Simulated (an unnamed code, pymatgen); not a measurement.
# From a powder pattern to the unit cell

The list is the powder pattern of one crystalline phase, taken with Co Kα1 X-rays, λ = 1.78896 Å. It contains Bi, Fe and S. Its calculated density is 4.93 g/cm³.

The pattern is calculated, not measured: kinematic powder X-ray diffraction, neutral independent atoms without anomalous dispersion, Lorentz-polarisation factor of an unpolarised beam without monochromator (pymatgen; no thermal factor). Listed are the 25 strongest lines between 0° and 75°.

```csv
2θ (°),d (Å),I
17.448,5.8975,55.2
24.550,4.2073,74.1
24.992,4.1339,93.7
27.190,3.8053,16.8
32.490,3.1975,100.0
35.317,2.9487,24.7
36.956,2.8222,57.6
39.940,2.6191,29.4
45.133,2.3308,29.3
48.495,2.1781,45.8
48.988,2.1574,70.3
50.327,2.1037,23.4
51.284,2.0670,12.4
54.132,1.9658,9.2
56.084,1.9027,17.6
56.991,1.8749,19.1
61.614,1.7465,42.8
62.123,1.7336,12.3
62.332,1.7284,15.5
64.878,1.6676,9.0
68.041,1.5987,8.8
71.053,1.5393,11.6
72.477,1.5131,8.7
73.640,1.4925,12.5
74.701,1.4744,8.0
```

**Task.** Index the lines, give the cell and say what the absences tell of the space group.

The lines index on orthorhombic axes, where 1/d² = h²/a² + k²/b² + l²/c². Least squares over the listed lines gives 1/a² = 0.014629, 1/b² = 0.014123 and 1/c² = 0.069058 Å⁻².

| 2θ (°) | 1/d² obs | hkl | 1/d² calc |
| --- | --- | --- | --- |
| 17.448 | 0.02875 | 110 | 0.02875 |
| 24.550 | 0.05649 | 020 | 0.05649 |
| 24.992 | 0.05851 | 200 | 0.05852 |
| 27.190 | 0.06906 | 001 | 0.06906 |
| 32.490 | 0.09781 | 111 | 0.09781 |
| 35.317 | 0.11501 | 220 | 0.11501 |
| 36.956 | 0.12555 | 021 | 0.12555 |
| 39.940 | 0.14578 | 310 | 0.14578 |
| 45.133 | 0.18406 | 221 | 0.18407 |
| 48.495 | 0.21080 | 131 | 0.21080 |
| 48.988 | 0.21484 | 311 | 0.21484 |
| 50.327 | 0.22597 | 040 | 0.22597 |
| 51.284 | 0.23406 | 400 | 0.23406 |
| 54.132 | 0.25877 | 330 | 0.25877 |
| 56.084 | 0.27623 | 002 | 0.27623 |
| 56.991 | 0.28448 | 240 | 0.28449 |
| 61.614 | 0.32783 | 331 | 0.32783 |
| 62.123 | 0.33273 | 022 | 0.33272 |
| 62.332 | 0.33474 | 202 | 0.33475 |
| 64.878 | 0.35962 | 421 | 0.35961 |
| 68.041 | 0.39124 | 222 | 0.39124 |
| 71.053 | 0.42202 | 312 | 0.42201 |
| 72.477 | 0.43677 | 151 | 0.43677 |
| 73.640 | 0.44890 | 511 | 0.44890 |
| 74.701 | 0.46004 | 440 | 0.46003 |

Cell: a = 8.2679 Å, b = 8.4146 Å, c = 3.8053 Å; volume 264.7 Å³. The axes may be named in another order, which changes the symbols below.

All indices obey h+k=2n, so the lattice is C-centred (C). The space group sets no further condition on zones or rows. Absences alone leave C222, Cmm2, C2mm, Cm2m and Cmmm; intensities must choose among them.

The cell's mass is ρV/1.6605 = 786 u, which 2 × FeBiS4 (393.09 u each) matches.

The structure behind the pattern is FeBiS4 in Cmmm (no. 65):

| site | atom | x | y | z |
| --- | --- | --- | --- | --- |
| 2c | Bi | 1/2 | 0 | 1/2 |
| 2a | Fe | 0 | 0 | 0 |
| 4h | S | 0.1589 | 0 | 1/2 |
| 4i | S | 1/2 | 0.2299 | 0 |

The structure is made up (other elements in a known structure type) and was relaxed with DFT (PBE) in that symmetry; it need not be stable.

Wall times of the underlying runs (FeBiS4), all on 4 threads of Arm Neoverse V2, shared host:

| program | run | level | atoms | k-mesh | cutoff | wall time |
| --- | --- | --- | --- | --- | --- | --- |
| pymatgen | X-ray powder pattern | – | – | – | – | 1.1 s |
| unnamed code | cell relaxation | PBE, spin-polarised | 6 | 5×5×7 | 420 eV | 49 s |

[Logs are printed without paths, hosts, clocks, repeated set-up lines and the standing remarks that a program may print on its own settings, such as how far it seeks lower states.]

[A formula made up here can match a known compound.]
